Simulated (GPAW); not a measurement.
# Core-hole calculation of the O K edge in Mg3VO4 (Pm-3m)

What does one-electron theory with a core hole give for the O K edge of Mg3VO4 (Pm-3m)?

Method: X-ray absorption from dipole matrix elements to empty bands, plane-wave PAW LDA+U, in GPAW 26.7.0.

### Step 1. The structure

Symmetry: Pm-3m, No. 221, cubic system. Conventional cell: a = 4.309 Å, b = 4.309 Å, c = 4.309 Å, α = 90.00°, β = 90.00°, γ = 90.00°. Nearest to V lie 6 O at 2.15 Å. Mg has 6 O at 2.15 Å nearest. Nearest to O lie 4 Mg at 2.15 Å and 2 V at 2.15 Å. Nearest to O lie 6 Mg at 2.15 Å. Farther neighbours and most contacts between anions are not listed.

Structure file:

```xyz
16
Lattice="4.3091 4.3091 0.0000 0.0000 4.3091 4.3091 4.3091 0.0000 4.3091" Properties=species:S:1:pos:R:3 pbc="T T T"
V     0.0000    0.0000    0.0000
V     4.3091    4.3091    4.3091
Mg    2.1546    2.1546    0.0000
Mg    2.1546    2.1546    4.3091
Mg    2.1546    0.0000    2.1546
Mg    2.1546    4.3091    2.1546
Mg    0.0000    2.1546    2.1546
Mg    4.3091    2.1546    2.1546
O     4.3091    2.1546    4.3091
O     4.3091    6.4637    4.3091
O     4.3091    4.3091    2.1546
O     4.3091    4.3091    6.4637
O     2.1546    2.1546    2.1546
O     6.4637    6.4637    6.4637
O     2.1546    4.3091    4.3091
O     6.4637    4.3091    4.3091
```

### Step 2. The field without a hole

The ground state comes first: it tells whether the system has a gap, which decides how the excited electron is treated.

The input, scf.py:

```python
import numpy as np
from ase import Atoms
from ase.parallel import parprint, paropen
from gpaw import GPAW, PW, FermiDirac, Mixer, MixerDif, setup_paths
from gpaw.test import gen
setup_paths.insert(0, '.')
gen('O', name='nch1s', xcname='LDA', corehole=(1, 0, 0), write_xml=True)
from gpaw.mpi import world
world.barrier()

atoms = Atoms('V2Mg6O8',
    cell=[[4.30910816, 4.30910816, 0],
     [0, 4.30910816, 4.30910816],
     [4.30910816, 0, 4.30910816]],
    scaled_positions=[[0, 0, 0],
     [0.5, 0.5, 0.5],
     [0.5, 0, 0],
     [0, 0.5, 0.5],
     [0, 0, 0.5],
     [0.5, 0.5, 0],
     [0, 0.5, 0],
     [0.5, 0, 0.5],
     [0.25, 0.25, 0.75],
     [0.75, 0.75, 0.25],
     [0.75, 0.25, 0.25],
     [0.25, 0.75, 0.75],
     [0.25, 0.25, 0.25],
     [0.75, 0.75, 0.75],
     [0.25, 0.75, 0.25],
     [0.75, 0.25, 0.75]],
    magmoms=[2.0, -2.0, 0.0, 0.0, 0.0, 0.0, 0.0, 0.0, 0.0, 0.0, 0.0, 0.0, 0.0, 0.0, 0.0, 0.0],
    pbc=True)
atoms.calc = calc = GPAW(legacy_gpaw=True, mode=PW(500, force_complex_dtype=True), xc='LDA', setups={'V': ':d,3', 8: 'nch1s'},
    kpts={'size': (3, 3, 3), 'gamma': True}, occupations=FermiDirac(0.05),
    charge=0, mixer=MixerDif(0.05, 8, 50), maxiter=150,
    convergence={'density': 0.0001, 'eigenstates': 1e-6}, txt='scf.txt')
energy = atoms.get_potential_energy() + calc.get_reference_energy()
ef = calc.get_fermi_level()
out = dict(energy=energy, fermi=ef, forces=atoms.get_forces().tolist(), magmoms=atoms.get_magnetic_moments().tolist())
parprint(f'all-electron energy {energy:.4f} eV, Fermi level {ef:.4f} eV')
ev = np.array([[calc.get_eigenvalues(k, s) for k in range(len(calc.get_ibz_k_points()))] for s in range(calc.get_number_of_spins())])
out['homo'], out['lumo'], out['counts'] = ev[ev < ef].max(), ev[ev > ef].min(), sorted(set((ev < ef).sum((0, 2)).tolist()))
out['filled'] = (ev[:, 0] < ef).sum(1).tolist()
import json
with paropen('out.json', 'w') as f:
    json.dump(out, f)
```

Launch:

```bash
$ OMP_NUM_THREADS=1 mpirun -n 4 gpaw python scf.py
```

Numbers of over 12 decimals in the logs are rounded to 6 here.

The program printed:

```text
Input parameters:
  convergence: {density: 0.0001,
                eigenstates: 1e-06}
  kpts: {gamma: True,
         size: (3, 3, 3)}
  maxiter: 150
  mixer: {backend: pulay,
          beta: 0.05,
          method: difference,
          nmaxold: 8,
          weight: 50}
  mode: {ecut: 500.0,
         force_complex_dtype: True,
         name: pw}
  occupations: {fixmagmom: False,
                name: fermi-dirac,
                width: 0.05}
  setups: {8: nch1s,
           V: :d,3}

Initialize ...

[... PAW data sets ...]

Reference energy: -100321.848316  # eV

Spin-polarized calculation.
Initial magnetic moment: 0.000000

[... convergence settings ...]
Symmetries present (total): 8
  [... symmetry matrices ...]

27 k-points: 3 x 3 x 3 Monkhorst-Pack grid
6 k-points in the irreducible part of the Brillouin zone
       k-points in crystal coordinates                weights
   0:     0.00000000    0.00000000    0.00000000          1/27
   1:     0.33333333    0.00000000   -0.33333333          8/27
   2:     0.33333333    0.00000000    0.33333333          4/27
   3:     0.33333333    0.33333333   -0.33333333          4/27
   4:     0.33333333    0.33333333    0.00000000          2/27
   5:     0.33333333    0.33333333    0.33333333          8/27

Wave functions: Plane wave expansion
  Cutoff energy: 500.000 eV
  Number of coefficients (min, max): 4015, 4087
  Pulay-stress correction: 0.000000 eV/Ang^3 (de/decut=0.000000)
  Using FFTW library
  Wavefunction extrapolation:
    Improved wavefunction reuse through dual PAW basis

Occupation numbers: Fermi-Dirac:
  width: 0.0500  # eV

Eigensolver
   Davidson(niter=2)

Densities:
  Coarse grid: 32*32*32 grid
  Fine grid: 64*64*64 grid
  Total Charge: 0.000000

Density mixing:
  Method: difference
  Backend: pulay
  Linear mixing parameter: 0.05
  old densities: 8
  Width of damping distribution: 1.1
  Damping of long wavelength oscillations: 50

[... Hamiltonian set-up ...]
Number of atoms: 16
Number of atomic orbitals: 106
Number of bands in calculation: 85
Number of valence electrons: 134
Bands to converge: occupied

... initialized

Initializing position-dependent things.

Density initialized from atomic densities
Creating initial wave functions:
  85 bands from LCAO basis set

                           O
                    O
                      O

               O    V     O
              Mg   O
               Mg   O
        Mg    O    Mg

            Mg
              Mg
       V

Atomic positions and initial magnetic moments

Positions:
   0 V      0.000000    0.000000    0.000000    ( 0.0000,  0.0000,  2.0000)
   1 V      4.309108    4.309108    4.309108    ( 0.0000,  0.0000, -2.0000)
   2 Mg     2.154554    2.154554    0.000000    ( 0.0000,  0.0000,  0.0000)
   3 Mg     2.154554    2.154554    4.309108    ( 0.0000,  0.0000,  0.0000)
   4 Mg     2.154554    0.000000    2.154554    ( 0.0000,  0.0000,  0.0000)
   5 Mg     2.154554    4.309108    2.154554    ( 0.0000,  0.0000,  0.0000)
   6 Mg     0.000000    2.154554    2.154554    ( 0.0000,  0.0000,  0.0000)
[...]
13 O      6.463662    6.463662    6.463662    ( 0.0000,  0.0000,  0.0000)
  14 O      2.154554    4.309108    4.309108    ( 0.0000,  0.0000,  0.0000)
  15 O      6.463662    4.309108    4.309108    ( 0.0000,  0.0000,  0.0000)

Unit cell:
           periodic     x           y           z      points  spacing
  1. axis:    yes    4.309108    4.309108    0.000000    32     0.1555
  2. axis:    yes    0.000000    4.309108    4.309108    32     0.1555
  3. axis:    yes    4.309108    0.000000    4.309108    32     0.1555

  Lengths:   6.093999   6.093999   6.093999
  Angles:   60.000000  60.000000  60.000000

Effective grid spacing dv^(1/3) = 0.1697

iter:   1  -117.277290                   -0.0000
iter:   2  -117.527370   -0.60  -1.07    +0.0000
iter:   3  -112.432551   -0.33  -1.12    +0.0000
iter:   4  -113.283818   -0.58  -1.40    +0.0000
iter:   5  -112.690255   -1.22  -1.56    +0.0000
iter:   6  -112.662368   -1.40  -1.87    +0.0000
iter:   7  -112.752297   -1.92  -1.98    +0.0000
iter:   8  -112.449615   -1.94  -1.86    +0.0000
iter:   9  -112.462950   -2.67  -2.66    +0.0000
iter:  10  -112.415059c  -2.10  -2.21    -0.0000
iter:  11  -112.393927   -3.22  -2.62    -0.0000
iter:  12  -112.384283c  -3.63  -2.91    -0.0000
iter:  13  -112.388041c  -4.21  -3.34    -0.0000
iter:  14  -112.388188c  -5.34  -3.79    -0.0000
iter:  15  -112.388456c  -5.25  -3.92    -0.0000
iter:  16  -112.388256c  -6.19c -3.54    -0.0000
iter:  17  -112.388119c  -5.46  -3.77    -0.0000
iter:  18  -112.388125c  -6.91c -4.34c   -0.0000

Converged after 18 iterations.

Dipole moment: (-0.000000, -0.000000, -0.000000) |e|*Ang

Total magnetic moment: (0.000000, 0.000000, -0.000000)
Local magnetic moments:
   0 V  ( 0.000000,  0.000000,  2.535913)
   1 V  ( 0.000000,  0.000000, -2.535913)
   2 Mg ( 0.000000,  0.000000,  0.000000)
   3 Mg ( 0.000000,  0.000000,  0.000000)
   4 Mg ( 0.000000,  0.000000, -0.000000)
   5 Mg ( 0.000000,  0.000000, -0.000000)
   6 Mg ( 0.000000,  0.000000,  0.000000)
   7 Mg ( 0.000000,  0.000000,  0.000000)
   8 O  ( 0.000000,  0.000000, -0.000000)
   9 O  ( 0.000000,  0.000000, -0.000000)
  10 O  ( 0.000000,  0.000000, -0.000000)
  11 O  ( 0.000000,  0.000000, -0.000000)
  12 O  ( 0.000000,  0.000000, -0.000000)
  13 O  ( 0.000000,  0.000000, -0.000000)
  14 O  ( 0.000000,  0.000000, -0.000000)
  15 O  ( 0.000000,  0.000000, -0.000000)

Energy contributions relative to reference atoms: (reference = -100321.848316)

Kinetic:        +46.504706
Potential:      -33.973061
External:        +0.000000
XC:            -124.567000
Entropy (-ST):   -0.000000
Local:           -0.352770
SIC:             +0.000000
--------------------------
Free energy:   -112.388125
Extrapolated:  -112.388125

Spin contamination: 2.967992 electrons
Showing only first 2 kpts
                      Up                     Down
 Kpt  Band  Eigenvalues  Occupancy  Eigenvalues  Occupancy
  0    65      6.67615    1.00000      6.67615    1.00000
  0    66      6.67615    1.00000      6.67615    1.00000
  0    67      8.65030    0.00000      8.65030    0.00000
  0    68     11.02446    0.00000     11.02446    0.00000

  1    65      7.04221    1.00000      7.04221    1.00000
  1    66      7.07414    1.00000      7.07414    1.00000
  1    67     10.95601    0.00000     10.95601    0.00000
  1    68     11.37232    0.00000     11.37232    0.00000

Fermi level: 7.94621

Gap: 1.576 eV
Transition (v -> c):
  (s=1, k=1, n=66, [0.33, 0.00, -0.33]) -> (s=1, k=0, n=67, [0.00, 0.00, 0.00])
Direct/indirect transitions are different
Direct gap: 1.974 eV
Transition at: (s=1, k=0, n=66, [0.00, 0.00, 0.00])

Forces in eV/Ang:
  0 V    -0.00000    0.00000    0.00000
  1 V     0.00000    0.00000    0.00000
  2 Mg    0.00000   -0.00000    0.00000
  3 Mg   -0.00000   -0.00000    0.00000
  4 Mg    0.00000    0.00000    0.00000
  5 Mg    0.00000    0.00000    0.00000
  6 Mg    0.00000   -0.00000    0.00000
[...]
13 O    -0.00000    0.00000   -0.00000
 14 O    -0.00000    0.00000    0.00000
 15 O     0.00000    0.00000    0.00000
Scalar-relativistic atomic LDA calculation for O (Oxygen, Z=8)
Core hole in 1s state (1s occupation: 2.0)
300 radial gridpoints.
|------------------------------------------------|
|------------------------------------------------|
[... the atom generator's iteration count ...]

Energy contributions:
-------------------------
Kinetic:      +74.266897
XC:            -7.772280
Potential:   -141.018865
-------------------------
Total:        -74.524248

state      eigenvalue         ekin         rmax
-----------------------------------------------
1s^2.0 :   -18.772897    28.821965        0.130
2s^2.0 :    -0.872866     3.204810        0.874
2p^4.0 :    -0.337925     2.553337        0.813
-----------------------------------------------
(units: Bohr and Hartree)

Generating PAW setup
Kinetic energy of the core from tauc = 57.689706
Cutoffs:
rc(s)=1.300
rc(p)=1.130
rc(d)=1.170
rc(vbar)=1.300
rc(comp)=1.260
rc(nct)=1.300

Kinetic energy of the core states: 57.643930
Charge: 0.0
Core electrons: 2.0
Valence electrons: 6.0
Pseudo-core charge: 0.000776
Shape function alpha=6.299
Pseudo-electron charge 5.666261
state    eigenvalue         norm
--------------------------------
2s(2) :    -0.872866     1.079797
*s    :     0.127134
2p(4) :    -0.337925     0.876472
*p    :     0.662075
*d    :     0.000000
--------------------------------

Diagonalizing with gridspacing h=0.050

state   all-electron     PAW
-------------------------------
2s:      -0.872866    -0.873954
2p:      -0.337925    -0.341740
*d:                    0.050276
*f:                    0.077289
-------------------------------
all-electron energy -100434.2364 eV, Fermi level 7.9462 eV
```

The job ended after 38 s (4 MPI ranks of Intel Xeon Platinum 8488C (Sapphire Rapids), shared host; peak memory 0.31 GiB).

The mesh shows a gap of 1.58 eV, so the hole is first treated in a charged cell, without the excited electron.

Site moments (μB): 2.54, -2.54, 0.00, 0.00, 0.00, 0.00, 0.00, 0.00, 0.00, 0.00, 0.00, 0.00, 0.00, 0.00, 0.00, 0.00.

### Step 3. Cell without a hole, the energy reference

The photon energy needs a difference of total energies, so the cell and mesh of the coming hole run are first run without a hole.

scf.py, as its differences from that of step 2:

```diff
@@ -33,3 +33,3 @@
 atoms.calc = calc = GPAW(legacy_gpaw=True, mode=PW(500, force_complex_dtype=True), xc='LDA', setups={'V': ':d,3', 8: 'nch1s'},
-    kpts={'size': (3, 3, 3), 'gamma': True}, occupations=FermiDirac(0.05),
+    kpts={'size': (3, 3, 3), 'gamma': True}, occupations=FermiDirac(0.02),
     charge=0, mixer=MixerDif(0.05, 8, 50), maxiter=150,
```

The program printed:

```text
Input parameters:
  convergence: {density: 0.0001,
                eigenstates: 1e-06}
  kpts: {gamma: True,
         size: (3, 3, 3)}
  maxiter: 150
  mixer: {backend: pulay,
          beta: 0.05,
          method: difference,
          nmaxold: 8,
          weight: 50}
  mode: {ecut: 500.0,
         force_complex_dtype: True,
         name: pw}
  occupations: {fixmagmom: False,
                name: fermi-dirac,
[...]
2s(2) :    -0.872866     1.079797
*s    :     0.127134
2p(4) :    -0.337925     0.876472
*p    :     0.662075
*d    :     0.000000
--------------------------------

Diagonalizing with gridspacing h=0.050

state   all-electron     PAW
-------------------------------
2s:      -0.872866    -0.873954
2p:      -0.337925    -0.341740
*d:                    0.050276
*f:                    0.077289
-------------------------------
all-electron energy -100434.2364 eV, Fermi level 8.2020 eV
[key lines of the parts left out:]
Converged after 16 iterations.
Dipole moment: (-0.000000, -0.000000, -0.000000) |e|*Ang
Free energy:   -112.388121
Fermi level: 8.20195
```

Elapsed: 34 s, on 4 MPI ranks; peak memory 0.31 GiB.

Reference energy: -100434.236 eV with the cores included.

(Part 1 of 3 ends here.)

[Banner, clock and machine lines of the logs are left out without a mark of their own.]

[Logs are printed without paths, hosts, clocks, repeated set-up lines and the standing remarks that a program may print on its own settings, such as how far it seeks lower states.]

[Hosts, paths, dates, database ids (printed as entryN), source tags and the programs' standing remarks are cut or masked in the printed files.]

[Lists of maxima count a maximum above −3 eV only where it reaches 4 % of the highest in the window and stands out from its surroundings by 2 % of it (1.5 % where it reaches 55 %); shoulders and weaker maxima are passed over, and of the rest the first, up to two pre-edge ones and the few strongest are named.]
